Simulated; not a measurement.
**What other settings do to the phonons of SrO (model cell, started as zinc blende)**

Aim: a phonon run on SrO (model cell, started as zinc blende) at the usual settings, then tests of other inputs against it.

Main program and level: unnamed code; DFT PBEsol, scalar-relativistic, plane waves, PAW; PAW set soft_1.

The structure was built from a prototype and need not be the compound's stable phase.

### 1. The structure

Symmetry: F-43m, No. 216, cubic system. The conventional cell has a = 5.539 Å, b = 5.539 Å, c = 5.539 Å, α = 90.00°, β = 90.00°, γ = 90.00°. Nearest to Sr lie 4 O at 2.40 Å. O has 4 Sr at 2.40 Å nearest. Farther neighbours and most contacts between anions are not listed.

### 2. Linear response at the zone centre

The cell comes from relaxations at this level that are not shown. The zone centre comes first: it holds the modes that light can see, as far as symmetry allows. The response to a homogeneous field gives the Born charges and the dielectric tensor, and its change with displacement the Raman tensors.

input.yaml reads:

```yaml
crystal:
  lattice:
    - [0.0, 2.7695061379, 2.7695061379]
    - [2.7695061379, 0.0, 2.7695061379]
    - [2.7695061379, 2.7695061379, 0.0]
  atoms:
    - { symbol: Sr, position: [0.0, 0.0, 0.0] }
    - { symbol: O, position: [0.25, 0.25, 0.25] }
kpoints:
  mp_grid: { grid: [8, 8, 8] }
hamiltonian:
  xc: pbesol
  pseudopotentials: { kind: paw, paw: { folder: soft_1 }, xc_functional: pbe }
scf:
  occupations: { method: fixed }
output:
  eigenvalues: true
phonons:
  method: dfpt
  dielectric: true
  rigid_motions: translations
  raman: true
```

Command:

```sh
$ dft run input.yaml --threads 4 --pin off --max-ram 10240MiB --backend cpu --events-out ev --progress --plain --runs-dir out
```

Numbers of over 12 decimals in the logs are rounded to 6 here.

The log of the run:

```text
Engine: dft, x86_64-unknown-linux-gnu
Pseudopotentials: kind: paw
Pseudopotential: Sr, paw, valence charge 10, recommended cutoff 420 eV (normal), soft_1/Sr.paw
Pseudopotential: O, paw, valence charge 6, recommended cutoff 420 eV (normal), soft_1/O.paw
Functional definition: PBEsol
  exchange = pbesol_x
  correlation = pbesol_c
Crystal: 2 atoms, lattice volume = 42.485 Å³
Basis set: ecut = 420 eV, 869 PW (Γ), exchange–correlation on 54×54×54 points (8 copies of the dense FFT grid, shifted against one another)
Bands: 12, of which v1, the nominal top of the filled ones, is band 8 counted from 1 (7 counted from 0)
Symmetry: 24 space group operations
k-points: 95 of 512 (irreducible under 4 space group operations, time reversal used)
Non-local potential: Sr, projectors of the file, l = 0: 3, l = 1: 2, l = 2: 2
Non-local potential: O, projectors of the file, l = 0: 2, l = 1: 2, l = 2: 1
PAW form: soft (Blöchl's): semilocal exchange-correlation on the pseudo side does not see the compensation charge
PAW frozen core: Sr, regenerated for the run's functional, and the local potential with it (the file was generated under x = pbe(κ = 0.804, μ = 0.219515), c = pbe(β = 0.066725))
PAW frozen core: O, regenerated for the run's functional, and the local potential with it (the file was generated under x = pbe(κ = 0.804, μ = 0.219515), c = pbe(β = 0.066725))
PAW one-centre angular grid: Sr, 110 points (default); XC on 64 Gauss nodes
PAW one-centre angular grid: O, 110 points (default); XC on 64 Gauss nodes
Initial density: superposition of atomic densities (chi_scale 0.1, normalization cell, long waves kept (reshape's long-wave potential 0.00 eV rms))
Initial wavefunctions: pseudopotential atomic-orbital guess
Functional: x = pbesol(κ = 0.804, μ = 0.123457), c = pbesol(β = 0.046)
SCF iter   1: F=—  HF=-4056.312471 eV  |F-HF|=—  |Δ(HF+E_count)|=         —  Δρ=7.26e-2  dr2=2.08e0  ethr=3.10e-3  ⟨swp⟩=6.9  Hψ=7543  notcnv=0  defer=141
preconditioner: auto → none  [insulator: Δε(μ)=1.948 eV  Ē_g=15.535 eV  n_scr=14 (ndim 8)  ℏωp=21.3 eV  f_vac=0.000  ε∞_Penn≈2.9]
SCF iter   2: F=—  HF=-4056.019376 eV  |F-HF|=—  |Δ(HF+E_count)|=   2.93e-1  Δρ=5.21e-2  dr2=1.37e0  ethr=3.10e-3  ⟨swp⟩=2.9  Hψ=3081  notcnv=0  defer=173
SCF iter   3: F=—  HF=-4055.770329 eV  |F-HF|=—  |Δ(HF+E_count)|=   2.49e-1  Δρ=2.23e-2  dr2=1.51e-1  ethr=3.10e-3  ⟨swp⟩=2.0  Hψ=1846  notcnv=0  defer=147
SCF iter   4: F=—  HF=-4055.765439 eV  |F-HF|=—  |Δ(HF+E_count)|=   4.89e-3  Δρ=5.49e-3  dr2=1.15e-2  ethr=9.43e-4  ⟨swp⟩=2.1  Hψ=1712  notcnv=0  defer=179
SCF iter   5: F=—  HF=-4055.771161 eV  |F-HF|=—  |Δ(HF+E_count)|=   5.72e-3  Δρ=8.59e-4  dr2=2.39e-4  ethr=7.20e-5  ⟨swp⟩=3.0  Hψ=2004  notcnv=0  defer=181
SCF iter   6: F=—  HF=-4055.771464 eV  |F-HF|=—  |Δ(HF+E_count)|=   3.03e-4  Δρ=9.08e-5  dr2=2.56e-6  ethr=1.49e-6  ⟨swp⟩=3.6  Hψ=2145  notcnv=0  defer=183
SCF iter   7: F=—  HF=-4055.771472 eV  |F-HF|=—  |Δ(HF+E_count)|=   7.31e-6  Δρ=1.61e-5  dr2=7.50e-8  ethr=1.60e-8  ⟨swp⟩=2.2  Hψ=1824  notcnv=0  defer=57
SCF iter   8: F=—  HF=-4055.771473 eV  |F-HF|=—  |Δ(HF+E_count)|=   1.27e-6  Δρ=2.50e-6  dr2=1.43e-9  ethr=4.69e-10  ⟨swp⟩=2.0  Hψ=1859  notcnv=0  defer=13
SCF iter   9: F=-4055.771473 eV  HF=-4055.771473 eV  |F-HF|=2.27e-12  |Δ(HF+E_count)|=   3.15e-9  Δρ=2.27e-7  dr2=2.00e-11  ethr=1.00e-12  ⟨swp⟩=11.8  Hψ=9654  notcnv=0
SCF 1 converged in 9 iterations: F = -4055.771473 eV  dr2 = 2.00e-11
  greatest PAW one-centre occupation: 0.987 electrons in one spin orbital (limit 2), on the Sr atom at site 0 (counted from 0), in its partial waves of l = 0
DFPT response loops at Γ: preconditioner auto → none (the input reference at scf.mixing.eps_inf says where Resta's filter doesn't serve); β = 0.50; Broyden in place of MSR1
── the response to a field inside a basis, on 8×8×8 k-points: an SCF that follows is theirs, and a resumed run solves both again ──
Bands: 9, of which v1, the nominal top of the filled ones, is band 8 counted from 1 (7 counted from 0)
k-points: 60 of 512 (irreducible under 6 space group operations, time reversal used)
Initial density: handed on by an earlier stage of this run
Initial wavefunctions: pseudopotential atomic-orbital guess (no wavefunctions were taken with the density)
Eigensolver: Dense (60 Hₖ)
SCF iter   1: F=—  HF=-4055.771576 eV  |F-HF|=—  |Δ(HF+E_count)|=         —  Δρ=2.70e-4  dr2=5.19e-6  ethr=1.00e-1
preconditioner: auto → none  [insulator: Δε(μ)=2.618 eV  Ē_g=13.061 eV  n_scr=14 (ndim 8)  ℏωp=21.3 eV  f_vac=0.063  ε∞_Penn≈3.7]
SCF iter   2: F=—  HF=-4055.771578 eV  |F-HF|=—  |Δ(HF+E_count)|=   1.85e-6  Δρ=1.26e-4  dr2=3.31e-6  ethr=3.25e-8
SCF iter   3: F=—  HF=-4055.771579 eV  |F-HF|=—  |Δ(HF+E_count)|=   6.69e-7  Δρ=1.02e-4  dr2=2.40e-6  ethr=2.07e-8
SCF iter   4: F=—  HF=-4055.771578 eV  |F-HF|=—  |Δ(HF+E_count)|=   2.69e-7  Δρ=8.09e-6  dr2=1.03e-8  ethr=1.50e-8
SCF iter   5: F=-4055.771578 eV  HF=-4055.771578 eV  |F-HF|=9.55e-12  |Δ(HF+E_count)|=   5.63e-9  Δρ=4.49e-7  dr2=5.66e-11  ethr=6.45e-11
SCF 1 converged in 5 iterations: F = -4055.771578 eV  dr2 = 5.66e-11
DFPT response loops at Γ: mixed as the last ones told, above
DFPT response loops at Γ: mixed as the last ones told, above
DFPT response loops at Γ: mixed as the last ones told, above
SCF converged after 9 iterations
Free energy (F): -4055.771473 eV
Harris-Foulkes:  -4055.771473 eV  (|F-HF|=2.27e-12)
Internal energy: -4055.771473 eV  (E = F + TS)
E sigma→0 (E₀):  -4055.771473 eV
Fermi energy:    5.283144 eV
--- Per-component energies (eV) ---
  E_band       = -96.585197
  E_kinetic    = 403.350244
  E_local      = -1083.083109  (includes V_loc(G=0)·N_el)
  E_nonlocal   = 286.857710
  E_hartree    = 315.028365
  E_xc         = -246.085431
  E_vxc        = -248.227853  (∫ρ·V_xc dr)
  E_paw        = -2796.420070  (= ΣΔE_a)
  E_vpaw       = -85.539578  (= ΣTr[D̂ρ^β])
  E_aug_tail   = 0.000738  (compensation charges beyond the density's cutoff)
  E_ewald      = -935.589556
  E_core_change = 0.169636  (= ΣΔE_core)
  E_smearing   = -0.000000  (= −TS)
  E_closure    = -0.000000  (closes the sum)
  Σ components = -4055.771473   (vs F -4055.771473, Δ=0.00e0)
--- Band table (eV; the first three rows and the last of 95) ---
  k-point 0: bands = [... 4 lower, -8.5714, 4.3744, 4.3744, 4.3744, 7.7372, 13.4436, 13.4436, 14.7821]
  k-point 1: bands = [... 4 lower, -8.2686, 4.2712, 4.4306, 4.4306, 8.2644, 13.1034, 13.1034, 14.4207]
  k-point 2: bands = [... 4 lower, -7.8705, 4.2363, 4.5571, 4.5571, 9.3485, 12.7941, 12.7941, 13.6977]
  k-point 94: bands = [... 4 lower, -7.0825, 4.5437, 4.5645, 5.2831, 9.8251, 10.9428, 13.9475, 15.0337]
--- Phonons (Γ-DFPT): 2 representative perturbations + reference, on 95 of 512 k-points (Σ response iterations 6) ---
  k mesh reduced under 4 symmetry operations, with k and −k counted as one. Each operation leaves every solved perturbation unchanged. A smaller set is not considered because the run solves the response to a homogeneous field
  ASR residual: 2.415e-4 → 0.000e0 eV/Å²; symmetrization residual: 8.825e-7 eV/Å²
  ASR residual per site (eV/Å²): 2.41e-4 1.62e-4
  Γ frequencies (cm⁻¹): 0.00 0.00 0.00 325.85 325.85 325.85
  ε∞ (high-frequency dielectric tensor):
        3.427890     0.000000     0.000000
       -0.000000     3.427890    -0.000000
        0.000000    -0.000000     3.427890
  ε⁰ (static dielectric tensor: ions relaxed, cell fixed):
        7.082411     0.000000    -0.000000
       -0.000000     7.082411     0.000000
       -0.000000     0.000000     7.082411
  ε⁰ − ε∞ (ionic part):
        3.654520     0.000000    -0.000000
        0.000000     3.654520     0.000000
       -0.000000     0.000000     3.654520
  softest optical mode at Γ: 325.85 cm⁻¹; the repairs (sum rule, projections) moved no ω² at Γ by more than (1.69 cm⁻¹)²
  Born effective charges Z* (e; rows j = field, columns β = displacement):
    site 0:
         2.12900   -0.00000   -0.00000
         0.00000    2.12900   -0.00000
        -0.00000   -0.00000    2.12900
    site 1:
        -2.12900    0.00000    0.00000
        -0.00000   -2.12900    0.00000
         0.00000    0.00000   -2.12900
  Z* charge neutrality: 3.880e-5 e pre-enforcement
  k-mesh period / interband length: 31.3 Å / 1.36 Å = 23.05 at k = (0.0000, 0.0000, 0.0000), direct gap 3.363 eV — 14 or more, which is no proof of convergence
  Raman tensors (in the event stream and the table raman_tensors.tsv): an entry may err by 6.2e-3 Å², one of the second-order susceptibility by 7.2e-2 pm/V (basis, points and sum rule); their sum over the sites missed zero by 1.755e-5 Å² ahead of its enforcement
  optical modes at Γ without the LO–TO term, one row a degenerate level:
      ω (cm⁻¹)  modes    IR ((D/Å)²/amu)  static Raman (Å⁴/amu)  depolarisation
        325.85      3            23.1887                24.5754           0.750
  optical modes at Γ + LO–TO along q̂ = [1.0000, 0.0000, 0.0000]:
      ω (cm⁻¹)  modes    IR ((D/Å)²/amu)  static Raman (Å⁴/amu)  depolarisation
        325.85      2            15.4591                16.3836           0.750
        468.38      1             7.7296                 9.6224           0.750
  optical modes at Γ + LO–TO along q̂ = [0.0000, 1.0000, 0.0000]:
      ω (cm⁻¹)  modes    IR ((D/Å)²/amu)  static Raman (Å⁴/amu)  depolarisation
        325.85      2            15.4591                16.3836           0.750
        468.38      1             7.7296                 9.6224           0.750
  optical modes at Γ + LO–TO along q̂ = [0.0000, 0.0000, 1.0000]:
      ω (cm⁻¹)  modes    IR ((D/Å)²/amu)  static Raman (Å⁴/amu)  depolarisation
        325.85      2            15.4591                16.3836           0.750
        468.38      1             7.7296                 9.6224           0.750
```

The job ended after 23 s (4 threads of AMD EPYC 9R14 (Zen 4), shared host; peak memory 0.69 GiB).

Numbers from this step:

```
gap on the k-mesh                                       : 2.454 eV
volume per atom                                         : 21.24 Å³
sum-rule residual before enforcement                    : 2.41e-4 eV/Å²
miss of the charge sum rule                             : 3.88e-5 e
point group                                             : -43m
highest optical mode at the zone centre (no LO-TO term) : 325.9 cm⁻¹
lowest optical zone-centre mode                         : 325.9 cm⁻¹
mean high-frequency dielectric constant                 : 3.428
largest Born charge (third of the trace)                : 2.129 e
mean static dielectric constant                         : 7.082
top of the zone-centre spectrum with the field          : 468.4 cm⁻¹
```

Without the LO-TO term. Patterns of degenerate modes are one choice out of their space. The modes at Γ (shares of kinetic energy by element, %):

```
mode  frequency (cm⁻¹)  symmetry  Sr %  O %
   1               0.0  acoustic    85   15
   2               0.0  acoustic    85   15
   3               0.0  acoustic    85   15
   4             325.9        T2    15   85
   5             325.9        T2    15   85
   6             325.9        T2    15   85
```

Displacements in mode 6 (325.9 cm⁻¹), the largest set to 1:
```
Sr1  0.00 -0.18  0.00
O2   0.00  1.00  0.00
```

Before it was imposed, the acoustic sum rule was missed by 2.4e-4 eV/Å² and the charge sum rule by 3.9e-5 e. Small misses are needed for a sound result but don't prove that mesh and cutoff are converged. The lowest optical mode is real, 326 cm⁻¹.

### 3. Response at finite wavevector

Stability and thermal properties need the whole zone. Linear response on a 4×4×4 q mesh gives force constants as far as a supercell of that size would, and the tensors from the zone-centre run are typed in so that the long-range dipole term is interpolated apart.

input.yaml, the sections that differ from step 2:

```yaml
phonons:
  method: dfpt
  qmesh: [4, 4, 4]
  temperatures: { t_max: 1000, t_step: 50 }
  qpath:
    path:
      - [[0.0, 0.0, 0.0], [-0.5, -0.5, 0.0], [-0.375, -0.375, 0.25]]
      - [[-0.375, 0.0, 0.375], [0.0, 0.0, 0.0], [0.0, 0.0, 0.5], [-0.5, -0.25, 0.25], [-0.5, -0.5, 0.0]]
    npoints: 10
  non_analytic_term:
    high_frequency_dielectric_tensor: [[3.4279, 0.0, 0.0], [0.0, 3.4279, 0.0], [0.0, 0.0, 3.4279]]
    born_effective_charges:
      - { species: Sr, tensor: [[2.129, 0.0, 0.0], [0.0, 2.129, 0.0], [0.0, 0.0, 2.129]] }
      - { species: O, tensor: [[-2.129, 0.0, 0.0], [0.0, -2.129, 0.0], [0.0, 0.0, -2.129]] }
    source: "zone-centre run at this cell"
# crystal, kpoints, hamiltonian, scf, output: as in step 2
```

The log of the run:

```text
Warning: phonons: the dynamical matrix that this run interpolates holds no multipole term above the dipole-dipole one, and a site of this crystal is no centre of inversion, so its interpolated transverse optical and acoustic branches and sound speeds can stay off near Gamma, and the density of states and the thermodynamics with them. What a run solves at a wave vector of phonons.qpoints, Gamma apart, where the deck admits one, is free of this, and under fd what a larger phonons.supercell samples
[...]
Crystal: 2 atoms, lattice volume = 42.485 Å³
Basis set: ecut = 420 eV, 869 PW (Γ), exchange–correlation on 54×54×54 points (8 copies of the dense FFT grid, shifted against one another)
Bands: 12, of which v1, the nominal top of the filled ones, is band 8 counted from 1 (7 counted from 0)
Symmetry: 24 space group operations
k-points: 29 of 512 (time reversal used)
[...]
SCF iter   1: F=—  HF=-4056.312171 eV  |F-HF|=—  |Δ(HF+E_count)|=         —  Δρ=7.25e-2  dr2=2.07e0  ethr=3.10e-3  ⟨swp⟩=6.7  Hψ=2271  notcnv=0  defer=41
[...]
SCF iter  10: F=-4055.771473 eV  HF=-4055.771473 eV  |F-HF|=9.09e-13  |Δ(HF+E_count)|=  1.18e-11  Δρ=1.77e-8  dr2=6.13e-14  ethr=1.00e-12  ⟨swp⟩=9.9  Hψ=2501  notcnv=0
SCF 1 converged in 10 iterations: F = -4055.771473 eV  dr2 = 6.13e-14
[...]
NSCF: frozen V_eff on 29 k-points
[...]
DFPT response loops at q = (0, 0, 0) (fractional): preconditioner auto → none (the input reference at scf.mixing.eps_inf says where Resta's filter doesn't serve); β = 0.50; Broyden in place of MSR1
[...]
SCF converged after 10 iterations
Free energy (F): -4055.771473 eV
[...]
Internal energy: -4055.771473 eV  (E = F + TS)
E sigma→0 (E₀):  -4055.771473 eV
Fermi energy:    5.283148 eV
[...]
--- Band table (eV; the first three rows and the last of 29) ---
  k-point 0: bands = [... 4 lower, -8.5714, 4.3744, 4.3744, 4.3744, 7.7372, 13.4436, 13.4436, 14.7821]
  k-point 1: bands = [... 4 lower, -8.2686, 4.2712, 4.4306, 4.4306, 8.2644, 13.1034, 13.1034, 14.4207]
  k-point 2: bands = [... 4 lower, -7.8705, 4.2363, 4.5571, 4.5571, 9.3485, 12.7941, 12.7941, 13.6977]
  k-point 28: bands = [... 4 lower, -7.0825, 4.5437, 4.5645, 5.2831, 9.8251, 10.9428, 13.9475, 15.0337]
--- Phonons (Γ-DFPT): 2 representative perturbations + reference (Σ response iterations 6) ---
  ASR residual: 2.096e-5 → 0.000e0 eV/Å²; symmetrization residual: 8.599e-7 eV/Å²
  ASR residual per site (eV/Å²): 2.10e-5 3.93e-6
  Γ frequencies (cm⁻¹): 0.00 0.00 0.00 325.85 325.85 325.85
--- Phonons (arbitrary-q DFPT): 8 irreducible q on the 4×4×4 mesh ---
  q = [0.0000, 0.0000, 0.0000] (star 1, of the zone-centre solve; hermiticity 3.26e-7, symmetrization 8.04e-14): -0.00 -0.00 0.00 325.85 325.85 325.85
  q = [0.0000, 0.0000, 0.2500] (star 8, 2 solved perturbations on 288 of 512 k-point pairs; hermiticity 2.50e-7, symmetrization 6.66e-14): 42.36 42.36 129.53 319.33 319.33 445.27
[...]
q = [0.0000, 0.2500, 0.2500] (star 6, 4 solved perturbations in 528 linear systems a pass and spin channel, the states on 164 of 512 k-point pairs; hermiticity 4.62e-7, symmetrization 3.64e-14): 74.04 74.04 125.98 313.88 313.88 449.81
[...]
sum rule: each row above includes the acoustic sum rule's correction from the zone centre's row sums; it moved no ω² by more than (0.26 cm⁻¹)²
  mesh force constants: q→R imaginary residual 1.15e-18; ASR residual 2.096e-5 → 0.000e0 eV/Å²; symmetrization residual 1.998e-15 eV/Å²
  interpolated dispersion: 63 rows × 6 modes
  density of states and harmonic sums: on the 20×20×20 q-mesh, interpolated from the force constants of a 4×4×4 supercell (with the dipole–dipole term of supplied tensors)
  largest difference from the sums on the solved wave vectors: F 1.05e-2 eV, S 1.45e-5 and C_V 3.98e-6 eV/K
  zero-point energy: 0.087011 eV/cell   skipped modes (ω ≤ 0): 3   left out of the sums: 6.25e-5 of the cell's modes: C_V's classical limit lies that fraction below 3 k_B per atom; for a crystal, a wire or a layer, F and S can be off by more, and a phonons.interpolated_qmesh denser along its periods is the remedy for the sampling
```

It took 30 s on 4 threads; peak memory 0.92 GiB.

Numbers from this step:

```
sum-rule residual before enforcement                       : 2.10e-5 eV/Å²
lowest frequency on the path                               : 0 cm⁻¹
highest frequency on the path or at a solved wavevector    : 468.4 cm⁻¹
mean frequency                                             : 234 cm⁻¹
Debye temperature (second moment)                          : 492 K
logarithmic mean frequency                                 : 193.5 cm⁻¹
lowest mode on the q mesh (acoustic modes at Γ apart)      : 42.36 cm⁻¹
zero-point energy per atom                                 : 43.51 meV
heat capacity at 300 K                                     : 22 J/(mol atoms K)
vibrational entropy at 300 K                               : 28.37 J/(mol atoms K)
edges of the widest gap between branches, on path and mesh : 207.8, 297.5 cm⁻¹
```

Frequencies (cm⁻¹) solved at each irreducible wavevector; negative means imaginary. Frequencies by wavevector, by row:

```csv
q in reciprocal lattice units,star,mode 1,mode 2,mode 3,mode 4,mode 5,mode 6
0 0 0,1,0,0,0,325.9,325.9,325.9
0 0 0.25,8,42.4,42.4,129.5,319.3,319.3,445.3
0 0 -0.5,4,61.3,61.3,207.8,312.5,312.5,407.9
0 0.25 0.25,6,74,74,126,313.9,313.9,449.8
0 0.25 -0.5,24,90.4,127.6,185.7,305.4,318.1,409.3
0 0.25 -0.25,12,65.7,129.1,166.4,311.2,325.5,412.8
0 -0.5 -0.5,3,113.2,113.2,201.1,297.9,297.9,419.5
0.25 -0.5 -0.25,6,136,149,177.2,297.5,330,391.6
```

Symmetry leaves 8 wavevectors to solve. The lowest mode among them, the acoustic zeros apart, lies at q = (0, 0, 0.25) and is real, 42.4 cm⁻¹.

(Part 1 of 2 ends here.)

[Logs are printed without paths, hosts, clocks, repeated set-up lines and the standing remarks that a program may print on its own settings, such as how far it seeks lower states.]

[Hosts, paths, dates, database ids (printed as entryN), source tags and the programs' standing remarks are cut or masked in the printed files.]
